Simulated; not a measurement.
# Scatterers in a linear Al chain, part 2 of 5

Wanted: T(E), conductance and thermopower of the chain with each of a few defects.

DFT PBE, plane waves, PAW; relaxation of a chain's period (the session's first sound run).

So far. Step 2 (The relaxed wire): The cell's length comes to 2.415 Å with no moment.

### 3. Bands of the perfect wire

This step: DFT PBE, plane waves, PAW; channels and complex bands of a perfect chain.

At the relaxed period the Bloch states of the perfect chain are found at each energy: those that move forward count the open channels, and those that decay describe how a disturbance dies away inside the wire itself. An energy step of 0.035 eV is under the 0.039 eV that the program asks for its thermal average at 300 K.

Contents of input.yaml:

```yaml
crystal:
  lattice:
    - [7.5, 0.0, 0.0]
    - [0.0, 7.5, 0.0]
    - [0.0, 0.0, 2.4151928503]
  atoms:
    - { symbol: Al, position: [0.5, 0.5, 0.0] }
kpoints:
  mp_grid: { grid: [1, 1, 34] }
scf:
  occupations: { method: fermi_dirac, width: 0.05 }
hamiltonian:
  xc: pbe
output:
  transmission:
    e_range: [-2, 2]
    de: 0.035
    kmesh: [1, 1]
    reduced_basis: true
    leads: [[0, 0]]
```

Launch:

```sh
$ dft run input.yaml --threads 4 --pin off --max-ram 8192MiB --backend cpu --events-out ev --progress --plain --runs-dir out
```

Numbers of over 12 decimals in the logs are rounded to 6 here.

The program printed:

```text
[...]
Crystal: 1 atoms, lattice volume = 135.855 Å³
Basis set: ecut = 420 eV, 2633 PW (Γ)
Bands: 6, of which v1, the nominal top of the filled ones, is band 2 counted from 1 (1 counted from 0)
Symmetry: 16 space group operations
[...]
k-points: 18 of 34
[...]
SCF iter   1: F=—  HF=-535.565874 eV  |F-HF|=—  |Δ(HF+E_count)|=         —  Δρ=2.06e-3  dr2=6.69e-3  ethr=1.77e-3  ⟨swp⟩=7.1  Hψ=1223  notcnv=0
[...]
SCF iter   6: F=-535.567331 eV  HF=-535.567331 eV  |F-HF|=4.07e-10  |Δ(HF+E_count)|=   7.79e-9  Δρ=4.52e-7  dr2=5.73e-10  ethr=4.35e-10  ⟨swp⟩=2.4  Hψ=384  notcnv=0
SCF 1 converged in 6 iterations: F = -535.567331 eV  dr2 = 5.73e-10
[...]
transmission: 3 of 18 steps passed
transmission: 6 of 18 steps passed
[...]
transmission: 18 of 18 steps passed
SCF converged after 6 iterations
Free energy (F): -535.567331 eV
[...]
Internal energy: -535.556179 eV  (E = F + TS)
E sigma→0 (E₀):  -535.561755 eV
Entropy (-TS):   -0.011152 eV (-11.152 meV/atom)
Fermi energy:    -2.520594 eV
[...]
--- Band table (eV; the first three rows and the last of 18) ---
[...]
--- Transmission ---
  basis      : 497 plane waves across, 3 finite elements along
  points     : 1, standing for a mesh of 1 x 1
  filling    : by the input's occupations and mesh, since the crystals that have channels conduct as metals do. If one of these is a semiconductor, that mesh has misplaced its level
  energies   : 115 from -2.000000 to 1.990000 eV about the Fermi level, 0.035000 eV apart; the leads are filled to 0.000000 eV, and channels, transmission and decay are at -0.005000 eV
  crystal 0  : Al1, at the sites [0, 0], period 2.4152 Å: whole cells are its period
    offset         : up to 0.0000 Å between an atom of the period and one for which it stands
    filled         : 2.4 meV over the level at which it is neutral
    channels       : 2.000000e0 a spin
    conductance    : 2.7549e14 S/m² at 300 K; may be off by some 0.0 % by where its bands' edges are placed, 0.0 % from the distance to neutral
```

Run time: 5.2 s. Hardware: 4 threads of Arm Neoverse V1, shared host; peak memory 0.36 GiB; 16 s of CPU time.

The column dr2 measures how far the density is from self-consistency, as an energy; F and HF (Harris–Foulkes) agree once it is small.

This step gave:

```yaml
channels_at_the_energy_nearest_the_fermi_level_one_spin: 2
conductance_of_the_lead_as_this_run_defines_it: 2.000 G₀
band_gap: 0 eV
```

The open channels of the lead, one spin by energy, zero at the Fermi level:

```
energy (eV)  open channels of the lead, one spin
      -2.00                                    1
      -1.90                                    1
      -1.79                                    1
      -1.69                                    1
      -1.58                                    1
      -1.48                                    1
      -1.37                                    1
      -1.23                                    0
      -1.12                                    0
      -1.02                                    0
      -0.92                                    0
      -0.81                                    0
      -0.70                                    0
      -0.60                                    0
      -0.49                                    0
      -0.39                                    0
      -0.28                                    2
      -0.18                                    2
      -0.07                                    2
      -0.01                                    2
       0.07                                    2
       0.17                                    2
       0.28                                    2
       0.38                                    2
       0.48                                    2
       0.59                                    2
       0.69                                    2
       0.80                                    3
       0.91                                    3
       1.01                                    3
       1.11                                    3
       1.22                                    3
       1.36                                    3
       1.47                                    3
       1.57                                    3
       1.68                                    3
       1.78                                    3
       1.89                                    3
       1.99                                    3
```

The slowest values at each energy, most degenerate partners merged, listed up to 1.5 1/Å. The Im kz of the slowest decaying states by energy, zero at the Fermi level:

```
energy (eV)  decay 1 (Å⁻¹)  decay 2 (Å⁻¹)  decay 3 (Å⁻¹)  decay 4 (Å⁻¹)
     -2.000          0.676           1.12           1.25           1.37
     -1.790          0.630           1.10           1.23           1.35
     -1.615          0.590           1.08           1.21           1.34
     -1.405          0.537           1.05           1.19           1.32
     -1.195         0.0504          0.479           1.02           1.17
     -0.985         0.0845          0.413          0.996           1.14
     -0.810         0.0999          0.348          0.973           1.12
     -0.600          0.111          0.249          0.944           1.10
     -0.390         0.0551          0.116          0.915           1.07
     -0.215          0.116          0.889           1.05           1.19
     -0.005          0.112          0.858           1.02           1.17
      0.205          0.103          0.825          0.996           1.14
      0.415         0.0867          0.791          0.968           1.12
      0.590         0.0653          0.761          0.944           1.10
      0.800          0.724          0.914           1.07           1.19
      1.010          0.684          0.884           1.05           1.17
      1.185          0.650          0.857           1.03           1.15
      1.395          0.605          0.824          0.998           1.12
      1.605          0.557          0.790          0.970           1.10
      1.815          0.505          0.754          0.941           1.07
```

By hand: the program gives 2.7549 × 10^14 S/m² over the cell's cross-section of 56.25 Å² = 5.625 × 10^-19 m², so one cell conducts 1.550 × 10^-4 S. Divided by G0 = 2e²/h = 7.748 × 10^-5 S this is 2.00 G0, a resistance of 6.45 kΩ.

At the computed energy nearest the Fermi level there are 2 channels a spin, and the thermal average gives 2.00 G₀.

### 4. Relaxation of the scattering region, 14 atoms

This step: DFT PBE, plane waves, PAW; relaxation of a junction in a chain, ends held.

System of this step: linear Al chain, two Al replaced by Li, 2 periods apart. The cell holds 14 atoms: 12 Al and 2 Li. Cell: a = 7.500 Å, b = 7.500 Å, c = 34.065 Å, α = 90.0°, β = 90.0°, γ = 90.0°. Regions: held atoms, 8 atoms (8 Al); free atoms, 6 atoms (4 Al and 2 Li). Vacuum lies along a and b. The structure's axis is c.

6 atoms at the defect are free to relax, while 8 stay where the perfect chain has them, so that the ends still repeat as a lead.

Contents of input.yaml:

```yaml
crystal:
  lattice:
    - [7.5, 0.0, 0.0]
    - [0.0, 7.5, 0.0]
    - [0.0, 0.0, 34.0646999044]
  atoms:
    - { symbol: Al, position: [0.5, 0.5, 0.0] }
    - { symbol: Al, position: [0.5, 0.5, 0.070900165] }
    - { symbol: Al, position: [0.5, 0.5, 0.14180033] }
    - { symbol: Al, position: [0.5, 0.5, 0.212700496] }
    - { symbol: Al, position: [0.5, 0.5, 0.283600661] }
    - { symbol: Al, position: [0.5, 0.5, 0.354500826] }
    - { symbol: Li, position: [0.5, 0.5, 0.427250413] }
    - { symbol: Al, position: [0.5, 0.5, 0.5] }
    - { symbol: Li, position: [0.5, 0.5, 0.572749587] }
    - { symbol: Al, position: [0.5, 0.5, 0.645499174] }
    - { symbol: Al, position: [0.5, 0.5, 0.716399339] }
    - { symbol: Al, position: [0.5, 0.5, 0.787299504] }
    - { symbol: Al, position: [0.5, 0.5, 0.85819967] }
    - { symbol: Al, position: [0.5, 0.5, 0.929099835] }
kpoints:
  mp_grid: { grid: [1, 1, 2] }
scf:
  occupations: { method: fermi_dirac, width: 0.05 }
hamiltonian:
  xc: pbe
relax:
  constraints: [{ sites: [0, 1, 2, 3, 10, 11, 12, 13] }]
  f_tol: 0.03
  max_steps: 40
```

The program printed:

```text
Warning: crystal.symmetry: narrowed to the stabiliser of the relax constraints — unitary ops 16 → 8; lowered at sites 4, 10 (the operations that carried what is held of a site onto what its image site leaves free; the constrained walk keeps no symmetry that its constraints do not admit)
[...]
Crystal: 14 atoms, lattice volume = 1916.139 Å³
Basis set: ecut = 420 eV, 37489 PW (Γ), exchange–correlation on 108×108×480 points (8 copies of the dense FFT grid, shifted against one another)
Bands: 35, of which v1, the nominal top of the filled ones, is band 21 counted from 1 (20 counted from 0)
Symmetry: 8 space group operations
k-points: 2
[...]
SCF iter   1: F=—  HF=-6834.442098 eV  |F-HF|=—  |Δ(HF+E_count)|=         —  Δρ=5.04e-3  dr2=2.43e1  ethr=1.77e-3  ⟨swp⟩=14.5  Hψ=402  notcnv=0
[...]
SCF iter  11: F=-6833.950258 eV  HF=-6833.950262 eV  |F-HF|=3.92e-6  |Δ(HF+E_count)|=   2.37e-6  Δρ=7.11e-6  dr2=5.87e-6  ethr=5.36e-8  ⟨swp⟩=5.0  Hψ=201  notcnv=0
SCF 1 converged in 11 iterations: F = -6833.950258 eV  dr2 = 5.87e-6
[...]
relax step   1: F+E_penalty+E_count = -6833.95025809 eV  Δ(F+E_penalty+E_count) = +0.000e0 eV  max|allowed force component| = 6.273e-1 eV/Å  Δτ_max = 0.0000 Å  (11 SCF iters, dr2 threshold 2.25e-5 eV, accepted)
[...]
SCF iter   8: F=-6833.981484 eV  HF=-6833.981497 eV  |F-HF|=1.30e-5  |Δ(HF+E_count)|=   5.08e-6  Δρ=1.44e-5  dr2=2.00e-5  ethr=5.86e-8  ⟨swp⟩=3.5  Hψ=228  notcnv=0
smearing: bands 20 to 21 share 2.132 electrons (they would hold 2.000 with every lower band full and every higher one empty; bands counted from 0; each is filled to between 0.5032 and 0.5626 of a full level; at each k-point the levels lie within 5.4e-11 eV, against a smearing width of 0.0500 eV). The entropy term TS of this state is 0.1890 eV
SCF 2 converged in 8 iterations: F = -6833.981484 eV  dr2 = 2.00e-5
relax step   2: F+E_penalty+E_count = -6833.98148395 eV  Δ(F+E_penalty+E_count) = -3.123e-2 eV  max|allowed force component| = 2.492e-1 eV/Å  Δτ_max = 0.1231 Å  (8 SCF iters, dr2 threshold 2.46e-5 eV, accepted)
SCF iter   1: F=—  HF=-6833.989927 eV  |F-HF|=—  |Δ(HF+E_count)|=         —  Δρ=3.30e-4  dr2=2.17e-2  ethr=1.28e-3  ⟨swp⟩=2.0  Hψ=111  notcnv=0
[...]
SCF iter   7: F=-6833.988959 eV  HF=-6833.988959 eV  |F-HF|=7.83e-7  |Δ(HF+E_count)|=   1.31e-7  Δρ=3.32e-6  dr2=1.17e-6  ethr=9.24e-9  ⟨swp⟩=4.5  Hψ=197  notcnv=0
[...]
SCF 3 converged in 7 iterations: F = -6833.988959 eV  dr2 = 1.17e-6
relax step   3: F+E_penalty+E_count = -6833.98895856 eV  Δ(F+E_penalty+E_count) = -7.475e-3 eV  max|allowed force component| = 2.547e-2 eV/Å  Δτ_max = 0.0339 Å  (7 SCF iters, dr2 threshold 3.88e-6 eV, accepted)
[...]
SCF iter   5: F=-6833.988959 eV  HF=-6833.988959 eV  |F-HF|=1.65e-8  |Δ(HF+E_count)|=   1.22e-8  Δρ=1.04e-6  dr2=3.91e-8  ethr=2.38e-10  ⟨swp⟩=3.0  Hψ=226  notcnv=0
[...]
SCF 4 converged in 5 iterations: F = -6833.988959 eV  dr2 = 3.91e-8
relax step   4: F+E_penalty+E_count = -6833.98895927 eV  Δ(F+E_penalty+E_count) = -7.149e-7 eV  max|allowed force component| = 2.546e-2 eV/Å  Δτ_max = 0.0000 Å  (5 SCF iters, accepted)
SCF converged after 5 iterations
Free energy (F): -6833.988959 eV
[...]
Internal energy: -6833.800889 eV  (E = F + TS)
E sigma→0 (E₀):  -6833.894924 eV
Entropy (-TS):   -0.188070 eV (-13.434 meV/atom)
Fermi energy:    -2.399575 eV
[...]
--- Forces (eV/Å), atoms counted from 1 ---
  atom   1  Al    -0.00000000     0.00000000    -0.00551523
  atom   2  Al    -0.00000000     0.00000000    -0.10889931
  atom   3  Al     0.00000000     0.00000000    -0.00144965
  atom   4  Al    -0.00000000     0.00000000    -0.59782130
  atom   5  Al    -0.00000000     0.00000000    -0.00673198
  atom   6  Al     0.00000000     0.00000000    -0.02443855
  atom   7  Li     0.00000000     0.00000000     0.00479091
  atom   8  Al     0.00000000     0.00000000     0.00066010
  atom   9  Li    -0.00000000     0.00000000    -0.00907094
  atom  10  Al     0.00000000     0.00000000     0.02545797
  atom  11  Al     0.00000000     0.00000000     0.59946820
  atom  12  Al     0.00000000     0.00000000     0.00087884
  atom  13  Al     0.00000000     0.00000000     0.03176534
  atom  14  Al     0.00000000     0.00000000     0.09091236
  max |Σ_I F_I| component: 6.77e-6 eV/Å
--- Relaxed structure (4 steps of the walk, 4 accepted, 0 SCFs on fresh bases) ---
  F+E_penalty+E_count = -6833.98895927 eV   max|allowed force component| = 2.546e-2 eV/Å
  atoms:
    - { symbol: Al, position: [0.5, 0.5, 0.0] }
    - { symbol: Al, position: [0.5, 0.5, 0.070900165] }
    - { symbol: Al, position: [0.5, 0.5, 0.14180033] }
    - { symbol: Al, position: [0.5, 0.5, 0.212700496] }
    - { symbol: Al, position: [0.5, 0.5, 0.281630] }
    - { symbol: Al, position: [0.5, 0.5, 0.352618] }
    - { symbol: Li, position: [0.5, 0.5, 0.424632] }
    - { symbol: Al, position: [0.5, 0.5, 0.499077] }
    - { symbol: Li, position: [0.5, 0.5, 0.573508] }
    - { symbol: Al, position: [0.5, 0.5, 0.645434] }
    - { symbol: Al, position: [0.5, 0.5, 0.716399339] }
    - { symbol: Al, position: [0.5, 0.5, 0.787299504] }
    - { symbol: Al, position: [0.5, 0.5, 0.85819967] }
    - { symbol: Al, position: [0.5, 0.5, 0.929099835] }
```

Wall time 11 s (4 threads); peak memory 1.5 GiB; 40 s of CPU time.

The steps of the relaxation:

```
step  energy less that of the first step (eV)  largest force component (eV/Å)
   1                                   0.0000                          0.6273
   2                                  -0.0312                          0.2492
   3                                  -0.0387                          0.0255
   4                                  -0.0387                          0.0255
```

The atoms that moved most (Å):

```
atom     dx     dy      dz  length
 Li7  0.000  0.000  -0.089   0.089
 Al5  0.000  0.000  -0.067   0.067
 Al6  0.000  0.000  -0.064   0.064
 Al8  0.000  0.000  -0.031   0.031
 Li9  0.000  0.000   0.026   0.026
```

This step gave:

| Property | Result |
| --- | --- |
| energy at zero smearing | -6833.8949 eV |

The largest force component on a free atom ends at 0.025 eV/Å, under the limit of 0.03. The first Li ends nearest to Al at 2.45 Å and Al at 2.54 Å.

(Part 2 of 5 ends here.)

[Logs are printed without paths, hosts, clocks, repeated set-up lines and the standing remarks that a program may print on its own settings, such as how far it seeks lower states.]

[Hosts, paths, dates, database ids (printed as entryN), source tags and the programs' standing remarks are cut or masked in the printed files.]
